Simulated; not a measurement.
# Simulated STM of 1 layer of MgS on Cu(100)

What would an STM show on 1 layer of MgS on Cu(100) at several biases?

Method: plane-wave DFT, PBE-D3(BJ), built-in PAW, in the first sound run; inputs show where later runs differ.

## Step 1: Starting point

The cell holds 10 atoms: 8 Cu, 1 S and 1 Mg. Cell: a = 3.677 Å, b = 3.677 Å, c = 25.015 Å, α = 90.0°, β = 90.0°, γ = 90.0°. Vacuum lies along c.

Structure file:

```cif
data_structure
_symmetry_space_group_name_H-M 'P 1'
_symmetry_Int_Tables_number 1
_cell_length_a 3.6770
_cell_length_b 3.6770
_cell_length_c 25.0150
_cell_angle_alpha 90.000
_cell_angle_beta 90.000
_cell_angle_gamma 90.000
_cell_volume 338.20
loop_
_atom_site_label
_atom_site_type_symbol
_atom_site_fract_x
_atom_site_fract_y
_atom_site_fract_z
_atom_site_occupancy
Cu1 Cu 0.00000 0.50000 0.33980 1
Cu2 Cu 0.50000 0.00000 0.33980 1
Cu3 Cu 0.00000 0.00000 0.41195 1
Cu4 Cu 0.50000 0.50000 0.41195 1
Cu5 Cu 0.00000 0.50000 0.48411 1
Cu6 Cu 0.50000 0.00000 0.48411 1
Cu7 Cu 0.00000 0.00000 0.55627 1
Cu8 Cu 0.50000 0.50000 0.55627 1
S9 S 0.50000 0.50000 0.66020 1
Mg10 Mg 0.00000 0.00000 0.66020 1
```

## Step 2: Relaxing the slab

The structure is relaxed first, because levels and dipoles at a surface follow the positions of the outer atoms.

Input file input.yaml:

```yaml
crystal:
  lattice:
    - [3.67695526, 0.0, 0.0]
    - [0.0, 3.67695526, 0.0]
    - [0.0, 0.0, 25.015]
  atoms:
    - { symbol: Cu, position: [0.0, 0.5, 0.3397961223] }
    - { symbol: Cu, position: [0.5, 0.0, 0.3397961223] }
    - { symbol: Cu, position: [0.0, 0.0, 0.4119528283] }
    - { symbol: Cu, position: [0.5, 0.5, 0.4119528283] }
    - { symbol: Cu, position: [0.0, 0.5, 0.4841095343] }
    - { symbol: Cu, position: [0.5, 0.0, 0.4841095343] }
    - { symbol: Cu, position: [0.0, 0.0, 0.5562662403] }
    - { symbol: Cu, position: [0.5, 0.5, 0.5562662403] }
    - { symbol: S, position: [0.5, 0.5, 0.6602038777] }
    - { symbol: Mg, position: [0.0, 0.0, 0.6602038777] }
kpoints:
  mp_grid: { grid: [8, 8, 1] }
hamiltonian:
  xc: pbe
  dispersion: d3bj
scf:
  occupations: { method: fermi_dirac, width: 0.1 }
  convergence: { dr2_threshold: 1.0e-08 }
efield:
  axis: 3
  dipole_correction: true
  ramp_position: 0.97
  ramp_width: 0.06
relax:
  f_tol: 0.015
  max_steps: 90
  constraints: [{ sites: [0, 1, 2, 3] }]
output:
  write_potential: true
  write_density: true
  volumetric_format: npy
```

Launch:

```bash
dft run input.yaml --threads 4 --pin off --max-ram 6144MiB --backend cpu --events-out ev --progress --plain --runs-dir out
```

Numbers of over 12 decimals in the logs are rounded to 6 here.

The program printed:

```text
Engine: dft, aarch64-unknown-linux-gnu
Pseudopotentials: kind: paw
Pseudopotential: Cu, paw, valence charge 19, recommended cutoff 420 eV (normal), Cu.paw
Pseudopotential: S, paw, valence charge 6, recommended cutoff 420 eV (normal), S.paw
Pseudopotential: Mg, paw, valence charge 10, recommended cutoff 420 eV (normal), Mg.paw
Functional definition: PBE
  parameter kappa = 0.804
  parameter beta = 0.066725
  exchange = pbe_x(kappa = kappa, mu = beta*pi^2/3)
  correlation = pbe_c(beta = beta)
Crystal: 10 atoms, lattice volume = 338.203 Å³
Basis set: ecut = 420 eV, 6611 PW (Γ), exchange–correlation on 50×50×360 points (8 copies of the dense FFT grid, shifted against one another)
Bands: 101, of which v1, the nominal top of the filled ones, is band 84 counted from 1 (83 counted from 0)
Symmetry: 8 space group operations
Space group: P4mm (ITA 99), of the structure as read, at distance tolerance 7.0e-5 Å
k-points: 15 of 64
Non-local potential: Cu, projectors of the file, l = 0: 3, l = 1: 2, l = 2: 3, l = 3: 1
Non-local potential: S, projectors of the file, l = 0: 2, l = 1: 2, l = 2: 2
Non-local potential: Mg, projectors of the file, l = 0: 3, l = 1: 2, l = 2: 1
PAW form: soft (Blöchl's): semilocal exchange-correlation on the pseudo side does not see the compensation charge
PAW one-centre angular grid: Cu, 590 points (default); XC on 64 Gauss nodes
PAW one-centre angular grid: S, 110 points (default); XC on 64 Gauss nodes
PAW one-centre angular grid: Mg, 110 points (default); XC on 64 Gauss nodes
Initial density: superposition of atomic densities (neutral atoms: chi_scale 0, normalization atom), corrected by the library's trained network
Initial wavefunctions: pseudopotential atomic-orbital guess
Functional: x = pbe(κ = 0.804, μ = 0.219515), c = pbe(β = 0.066725)
SCF iter   1: F=—  HF=-55831.109893 eV  |F-HF|=—  |Δ(HF+E_count)|=         —  Δρ=2.16e-3  dr2=3.23e-2  ethr=1.77e-3  p=0.097 e·Å  D=5.21e-2 V/Å  ΔV_dip=-1.30 eV  dr2_dipole=3.78e-3  V_vac-E_F(+/−)=3.20/4.50 eV  ⟨swp⟩=7.5  Hψ=6375  notcnv=0  defer=43
efield: sawtooth ramp at fractional position 0.9700 (set: `efield.ramp_position`, or a place that a band, a saddle search or an elastic batch's reference lends), width 0.0600; the density the first Hamiltonian is built on has a dipole p = 0.097 e·Å; the dipole correction subtracts the counter field D = 5.21e-2 V/Å, which shifts the + side's vacuum level by -1.30 eV against the − side's; the planar-averaged density in the ramp window peaks in size at 4.4e-5 e/Å³
preconditioner: auto → LDOS  [metal: Δε(μ)=0.035 eV  Ē_g=7.479 eV  σ=0.100 eV  W_gap=0.09  n_scr=74 (ndim 8)  ℏωp=19.8 eV  f_vac=0.559  D(μ)=4.25/eV (n_scr^D=12)  β→1.0]
SCF iter   2: F=—  HF=-55831.120550 eV  |F-HF|=—  |Δ(HF+E_count)|=   1.07e-2  Δρ=2.13e-3  dr2=1.09e-2  ethr=1.92e-5  p=0.088 e·Å  D=4.69e-2 V/Å  ΔV_dip=-1.17 eV  dr2_dipole=7.68e-4  V_vac-E_F(+/−)=3.33/4.50 eV  ⟨swp⟩=2.7  Hψ=3237  notcnv=0  defer=84
SCF iter   3: F=—  HF=-55831.121542 eV  |F-HF|=—  |Δ(HF+E_count)|=   9.92e-4  Δρ=2.29e-3  dr2=1.05e-2  ethr=6.50e-6  p=0.087 e·Å  D=4.67e-2 V/Å  ΔV_dip=-1.17 eV  dr2_dipole=2.00e-6  V_vac-E_F(+/−)=3.34/4.51 eV  ⟨swp⟩=2.0  Hψ=2738  notcnv=0  defer=84
SCF iter   4: F=—  HF=-55831.119318 eV  |F-HF|=—  |Δ(HF+E_count)|=   2.22e-3  Δρ=4.49e-4  dr2=1.01e-3  ethr=6.23e-6  p=0.086 e·Å  D=4.63e-2 V/Å  ΔV_dip=-1.16 eV  dr2_dipole=5.53e-5  V_vac-E_F(+/−)=3.34/4.50 eV  ⟨swp⟩=2.0  Hψ=2070  notcnv=0  defer=84
SCF iter   5: F=—  HF=-55831.119280 eV  |F-HF|=—  |Δ(HF+E_count)|=   3.77e-5  Δρ=2.99e-4  dr2=2.56e-4  ethr=6.02e-7  p=0.086 e·Å  D=4.63e-2 V/Å  ΔV_dip=-1.16 eV  dr2_dipole=1.44e-5  V_vac-E_F(+/−)=3.35/4.51 eV  ⟨swp⟩=2.0  Hψ=2361  notcnv=0  defer=84
SCF iter   6: F=—  HF=-55831.119274 eV  |F-HF|=—  |Δ(HF+E_count)|=   6.16e-6  Δρ=5.19e-5  dr2=2.01e-5  ethr=1.52e-7  p=0.086 e·Å  D=4.62e-2 V/Å  ΔV_dip=-1.16 eV  dr2_dipole=1.63e-6  V_vac-E_F(+/−)=3.35/4.51 eV  ⟨swp⟩=2.0  Hψ=2040  notcnv=0  defer=84
SCF iter   7: F=—  HF=-55831.119275 eV  |F-HF|=—  |Δ(HF+E_count)|=   1.65e-6  Δρ=6.98e-5  dr2=1.37e-5  ethr=1.20e-8  p=0.087 e·Å  D=4.64e-2 V/Å  ΔV_dip=-1.16 eV  dr2_dipole=7.04e-7  V_vac-E_F(+/−)=3.35/4.51 eV  ⟨swp⟩=2.3  Hψ=2133  notcnv=0  defer=84
SCF iter   8: F=—  HF=-55831.118933 eV  |F-HF|=—  |Δ(HF+E_count)|=   3.42e-4  Δρ=2.68e-5  dr2=2.65e-6  ethr=8.16e-9  p=0.087 e·Å  D=4.64e-2 V/Å  ΔV_dip=-1.16 eV  dr2_dipole=1.79e-7  V_vac-E_F(+/−)=3.35/4.51 eV  ⟨swp⟩=2.0  Hψ=2060  notcnv=0  defer=84
SCF iter   9: F=—  HF=-55831.118934 eV  |F-HF|=—  |Δ(HF+E_count)|=   1.41e-6  Δρ=8.58e-6  dr2=2.92e-7  ethr=1.58e-9  p=0.087 e·Å  D=4.65e-2 V/Å  ΔV_dip=-1.16 eV  dr2_dipole=1.07e-8  V_vac-E_F(+/−)=3.35/4.51 eV  ⟨swp⟩=2.0  Hψ=1933  notcnv=0  defer=84
SCF iter  10: F=—  HF=-55831.118935 eV  |F-HF|=—  |Δ(HF+E_count)|=   2.74e-7  Δρ=3.86e-6  dr2=8.06e-8  ethr=1.74e-10  p=0.087 e·Å  D=4.65e-2 V/Å  ΔV_dip=-1.16 eV  dr2_dipole=6.37e-9  V_vac-E_F(+/−)=3.35/4.51 eV  ⟨swp⟩=2.0  Hψ=2042  notcnv=0  defer=84
SCF iter  11: F=—  HF=-55831.118935 eV  |F-HF|=—  |Δ(HF+E_count)|=   2.29e-7  Δρ=1.91e-6  dr2=1.04e-8  ethr=4.80e-11  p=0.087 e·Å  D=4.65e-2 V/Å  ΔV_dip=-1.16 eV  dr2_dipole=3.39e-10  V_vac-E_F(+/−)=3.35/4.51 eV  ⟨swp⟩=2.1  Hψ=2132  notcnv=0  defer=84
SCF iter  12: F=-55831.118935 eV  HF=-55831.118935 eV  |F-HF|=3.68e-8  |Δ(HF+E_count)|=   6.37e-8  Δρ=9.61e-7  dr2=2.54e-9  ethr=5.95e-12  p=0.087 e·Å  D=4.65e-2 V/Å  ΔV_dip=-1.16 eV  dr2_dipole=8.86e-13  V_vac-E_F(+/−)=3.35/4.51 eV  ⟨swp⟩=8.5  Hψ=9254  notcnv=0
SCF 1 converged in 12 iterations: F = -55831.118935 eV  dr2 = 2.54e-9
  greatest PAW one-centre occupation: 1.000 electrons in one spin orbital (limit 2), on the Cu atom at site 1 (counted from 0), in its partial waves of l = 0
relax step   1: F+E_penalty+E_count = -55831.11893506 eV  Δ(F+E_penalty+E_count) = +0.000e0 eV  max|allowed force component| = 1.040e0 eV/Å  Δτ_max = 0.0000 Å  (12 SCF iters, accepted)
Initial density: handed on by an earlier stage of this run
Initial wavefunctions: those handed on with the density
iter 1 solved again at ethr=6.44e-5 eV; its pass at ethr=3.10e-3 eV (dr2=1.08e-1 eV) is discarded
SCF iter   1: F=—  HF=-55831.292845 eV  |F-HF|=—  |Δ(HF+E_count)|=         —  Δρ=7.71e-3  dr2=1.32e-1  ethr=6.44e-5  p=0.087 e·Å  D=4.65e-2 V/Å  ΔV_dip=-1.16 eV  dr2_dipole=7.51e-3  V_vac-E_F(+/−)=3.36/4.52 eV  ⟨swp⟩=1.8  Hψ=5885  notcnv=0  defer=90
[...]
SCF iter  13: F=-55831.370801 eV  HF=-55831.370801 eV  |F-HF|=2.37e-8  |Δ(HF+E_count)|=   3.69e-8  Δρ=1.50e-6  dr2=7.14e-9  ethr=5.95e-12  p=0.052 e·Å  D=2.80e-2 V/Å  ΔV_dip=-0.70 eV  dr2_dipole=2.60e-11  V_vac-E_F(+/−)=3.82/4.52 eV  ⟨swp⟩=9.1  Hψ=9895  notcnv=0
SCF 3 converged in 13 iterations: F = -55831.370801 eV  dr2 = 7.14e-9
relax step   3: F+E_penalty+E_count = -55831.37080091 eV  Δ(F+E_penalty+E_count) = -1.059e-1 eV  max|allowed force component| = 1.144e-1 eV/Å  Δτ_max = 0.1946 Å  (13 SCF iters, accepted)
[...]
relax step   4: F+E_penalty+E_count = -55831.37335078 eV  Δ(F+E_penalty+E_count) = -2.550e-3 eV  max|allowed force component| = 2.788e-2 eV/Å  Δτ_max = 0.0414 Å  (11 SCF iters, accepted)
SCF iter   1: F=—  HF=-55831.374377 eV  |F-HF|=—  |Δ(HF+E_count)|=         —  Δρ=5.46e-4  dr2=1.13e-3  ethr=4.93e-6  p=0.058 e·Å  D=3.08e-2 V/Å  ΔV_dip=-0.77 eV  dr2_dipole=2.90e-4  V_vac-E_F(+/−)=3.76/4.53 eV  ⟨swp⟩=2.9  Hψ=2822  notcnv=0  defer=115
efield: sawtooth ramp at fractional position 0.9700 (set: `efield.ramp_position`, or a place that a band, a saddle search or an elastic batch's reference lends), width 0.0600; the density the first Hamiltonian is built on has a dipole p = 0.058 e·Å; the dipole correction subtracts the counter field D = 3.08e-2 V/Å, which shifts the + side's vacuum level by -0.77 eV against the − side's; the planar-averaged density in the ramp window peaks in size at 2.1e-5 e/Å³
preconditioner: auto → LDOS  [metal: Δε(μ)=0.025 eV  Ē_g=7.740 eV  σ=0.100 eV  W_gap=0.06  n_scr=74 (ndim 8)  ℏωp=19.8 eV  f_vac=0.570  D(μ)=3.92/eV (n_scr^D=10)  β→1.0]
SCF iter   2: F=—  HF=-55831.374159 eV  |F-HF|=—  |Δ(HF+E_count)|=   2.18e-4  Δρ=2.87e-4  dr2=7.51e-4  ethr=6.75e-7  p=0.055 e·Å  D=2.92e-2 V/Å  ΔV_dip=-0.73 eV  dr2_dipole=5.13e-5  V_vac-E_F(+/−)=3.80/4.53 eV  ⟨swp⟩=2.3  Hψ=2866  notcnv=0  defer=115
SCF iter   3: F=—  HF=-55831.374101 eV  |F-HF|=—  |Δ(HF+E_count)|=   5.75e-5  Δρ=3.76e-4  dr2=3.60e-4  ethr=4.47e-7  p=0.056 e·Å  D=2.99e-2 V/Å  ΔV_dip=-0.75 eV  dr2_dipole=3.51e-5  V_vac-E_F(+/−)=3.78/4.53 eV  ⟨swp⟩=2.1  Hψ=2227  notcnv=0  defer=115
SCF iter   4: F=—  HF=-55831.374051 eV  |F-HF|=—  |Δ(HF+E_count)|=   5.09e-5  Δρ=1.24e-4  dr2=5.08e-5  ethr=2.14e-7  p=0.056 e·Å  D=2.97e-2 V/Å  ΔV_dip=-0.74 eV  dr2_dipole=9.86e-6  V_vac-E_F(+/−)=3.78/4.53 eV  ⟨swp⟩=2.0  Hψ=2594  notcnv=0  defer=115
SCF iter   5: F=—  HF=-55831.373990 eV  |F-HF|=—  |Δ(HF+E_count)|=   6.02e-5  Δρ=3.03e-5  dr2=5.09e-6  ethr=3.02e-8  p=0.055 e·Å  D=2.96e-2 V/Å  ΔV_dip=-0.74 eV  dr2_dipole=1.72e-6  V_vac-E_F(+/−)=3.79/4.53 eV  ⟨swp⟩=2.2  Hψ=2095  notcnv=0  defer=115
SCF iter   6: F=—  HF=-55831.373619 eV  |F-HF|=—  |Δ(HF+E_count)|=   3.71e-4  Δρ=1.86e-5  dr2=1.97e-6  ethr=3.03e-9  p=0.055 e·Å  D=2.96e-2 V/Å  ΔV_dip=-0.74 eV  dr2_dipole=5.35e-7  V_vac-E_F(+/−)=3.79/4.53 eV  ⟨swp⟩=2.0  Hψ=2234  notcnv=0  defer=115
SCF iter   7: F=—  HF=-55831.373620 eV  |F-HF|=—  |Δ(HF+E_count)|=   3.16e-7  Δρ=4.71e-6  dr2=1.21e-7  ethr=1.17e-9  p=0.055 e·Å  D=2.96e-2 V/Å  ΔV_dip=-0.74 eV  dr2_dipole=2.93e-8  V_vac-E_F(+/−)=3.79/4.53 eV  ⟨swp⟩=2.0  Hψ=1857  notcnv=0  defer=115
SCF iter   8: F=—  HF=-55831.373620 eV  |F-HF|=—  |Δ(HF+E_count)|=   3.19e-7  Δρ=4.07e-6  dr2=4.28e-8  ethr=7.19e-11  p=0.055 e·Å  D=2.96e-2 V/Å  ΔV_dip=-0.74 eV  dr2_dipole=2.05e-9  V_vac-E_F(+/−)=3.79/4.53 eV  ⟨swp⟩=2.0  Hψ=2097  notcnv=0  defer=115
SCF iter   9: F=-55831.373620 eV  HF=-55831.373620 eV  |F-HF|=3.13e-8  |Δ(HF+E_count)|=   4.53e-8  Δρ=1.18e-6  dr2=5.13e-9  ethr=5.95e-12  p=0.055 e·Å  D=2.96e-2 V/Å  ΔV_dip=-0.74 eV  dr2_dipole=1.76e-11  V_vac-E_F(+/−)=3.79/4.53 eV  ⟨swp⟩=7.3  Hψ=10271  notcnv=0
SCF 5 converged in 9 iterations: F = -55831.373620 eV  dr2 = 5.13e-9
relax step   5: F+E_penalty+E_count = -55831.37362020 eV  Δ(F+E_penalty+E_count) = -2.694e-4 eV  max|allowed force component| = 1.809e-3 eV/Å  Δτ_max = 0.0112 Å  (9 SCF iters, accepted)
NSCF: frozen V_eff on 15 k-points
the band table was solved once a step of the walk had ended and its energy, with any forces and stress, was formed, with the checks that follow a solve (8207 applications of the Hamiltonian). They found nothing against the state; the energy, forces and stress were not computed again (output.eigenvalues in the input reference)
WARN: The output density's exchange-correlation potential varies sharply where the density is thin. Do not read a vacuum level from v_tot or v_xc, or from such a field of the output density. On a cell that repeats whose density bears no net charge and no dipole along the vacuum's axis use v_es (v_loc + v_h of the components); under efield.dipole_correction with no amplitude use v_es + v_field, which holds any externa [...]
SCF converged after 9 iterations
Free energy (F): -55831.373620 eV
Harris-Foulkes:  -55831.373620 eV  (|F-HF|=3.13e-8)
Internal energy: -55831.252066 eV  (E = F + TS)
E sigma→0 (E₀):  -55831.312843 eV
Entropy (-TS):   -0.121554 eV (-12.155 meV/atom)
Fermi energy:    2.977619 eV
Dipole field:    D = 0.029563 V/Å  (p = 0.055253 e·Å, saw-weighted, corrected)
Work function:   Φ+ = 3.7887 eV   Φ− = 4.5282 eV
Levels:          The Fermi level and band energies are counted from a zero that moves with the ramp; work functions are not
--- Per-component energies (eV) ---
  E_band       = -5349.943264
  E_kinetic    = 2579.527359
  E_local      = -389388.726827  (includes V_loc(G=0)·N_el)
  E_nonlocal   = 3254.650270
  E_hartree    = 191456.764389
  E_xc         = -837.522615
  E_vxc        = -1042.435113  (∫ρ·V_xc dr)
  E_paw        = -14208.083892  (= ΣΔE_a)
  E_vpaw       = -3670.827122  (= ΣTr[D̂ρ^β])
  E_aug_tail   = 0.002222  (compensation charges beyond the density's cutoff)
  E_efield     = 0.000817  (sawtooth field / dipole correction)
  E_vefield    = 4.325791  (∫n·V_field dr)
  E_ewald      = 151316.187938
  E_disp       = -4.051728  (pairwise vdW)
  E_smearing   = -0.121554  (= −TS)
  E_closure    = 0.000000  (closes the sum)
  Σ components = -55831.373620   (vs F -55831.373620, Δ=0.00e0)
--- Forces (eV/Å), atoms counted from 1 ---
  atom   1  Cu    -0.00000000     0.00000000     0.43377981
  atom   2  Cu     0.00000000     0.00000000     0.43377981
  atom   3  Cu     0.00000000     0.00000000    -0.46475354
  atom   4  Cu     0.00000000     0.00000000    -0.40307780
  atom   5  Cu     0.00000000     0.00000000    -0.00041263
  atom   6  Cu     0.00000000     0.00000000    -0.00041263
  atom   7  Cu     0.00000000     0.00000000     0.00036966
  atom   8  Cu     0.00000000     0.00000000    -0.00028261
  atom   9  S      0.00000000     0.00000000    -0.00076507
  atom  10  Mg     0.00000000     0.00000000     0.00180893
  max |Σ_I F_I| component: 3.39e-5 eV/Å
--- Band table (eV; the first three rows and the last of 15) ---
  k-point 0: bands = [... 80 lower, 1.5409, 1.5772, 1.9257, 3.1700, 4.1833, 5.1502, 5.1502, 6.2854, ... 13 higher]
  k-point 1: bands = [... 80 lower, 1.5533, 1.7622, 1.8133, 3.4581, 4.1052, 4.6094, 5.5331, 5.8980, ... 13 higher]
  k-point 2: bands = [... 80 lower, 1.5395, 1.6283, 2.2031, 2.5202, 3.8637, 4.3095, 5.4487, 5.8422, ... 13 higher]
  k-point 14: bands = [... 80 lower, 2.2041, 2.6454, 2.6454, 2.7126, 2.8081, 2.8081, 2.9504, 2.9567, ... 13 higher]
--- Relaxed structure (5 steps of the walk, 5 accepted, 0 SCFs on fresh bases) ---
  F+E_penalty+E_count = -55831.37362020 eV   max|allowed force component| = 1.809e-3 eV/Å
  atoms:
    - { symbol: Cu, position: [0.0, 0.5, 0.339796] }
    - { symbol: Cu, position: [0.5, 0.0, 0.339796] }
    - { symbol: Cu, position: [0.0, 0.0, 0.411953] }
    - { symbol: Cu, position: [0.5, 0.5, 0.411953] }
    - { symbol: Cu, position: [0, 0.5, 0.481055] }
    - { symbol: Cu, position: [0.5, 0.0, 0.481055] }
    - { symbol: Cu, position: [0, 0.0, 0.543247] }
    - { symbol: Cu, position: [0.5, 0.5, 0.558559] }
    - { symbol: S, position: [0.5, 0.5, 0.653872] }
    - { symbol: Mg, position: [0, 0.0, 0.644855] }
```

Elapsed: 70 s, on 4 threads of Arm Neoverse V2, shared host; peak memory 1.2 GiB; 4.4 min of CPU time.

The steps of the relaxation:

```tsv
step	energy less that of the first step (eV)	largest force component (eV/Å)
1	0.0000	1.0400
2	-0.1460	0.6926
3	-0.2519	0.1144
4	-0.2544	0.0279
5	-0.2547	0.0018
```

Forces are held to the 8 operations that the run works with; a distortion that breaks them can't arise in this run.

The atoms that moved most (Å):

```tsv
atom	dx	dy	dz	length
Mg10	0.000	0.000	-0.384	0.384
Cu7	0.000	0.000	-0.326	0.326
S9	0.000	0.000	-0.158	0.158
Cu5	0.000	0.000	-0.076	0.076
Cu6	0.000	0.000	-0.076	0.076
Cu8	0.000	0.000	0.057	0.057
```

Numbers from this step:

```yaml
energy_at_zero_smearing: -55831.3128 eV
work_function_upper_face: 3.789 eV
work_function_lower_face: 4.528 eV
dipole_along_the_normal: 0.05525 e·Å
step_between_the_vacuum_levels: -0.7395 eV
```

The relaxation took 5 steps and lowered the energy by 0.25 eV; the largest force on the free atoms ends at 0.0018 eV/Å.

The work function of the upper face is 3.79 eV.

(Continued in part 2 of 4.)

[Logs are printed without paths, hosts, clocks, repeated set-up lines and the standing remarks that a program may print on its own settings, such as how far it seeks lower states.]

[Hosts, paths, dates, database ids (printed as entryN), source tags and the programs' standing remarks are cut or masked in the printed files.]
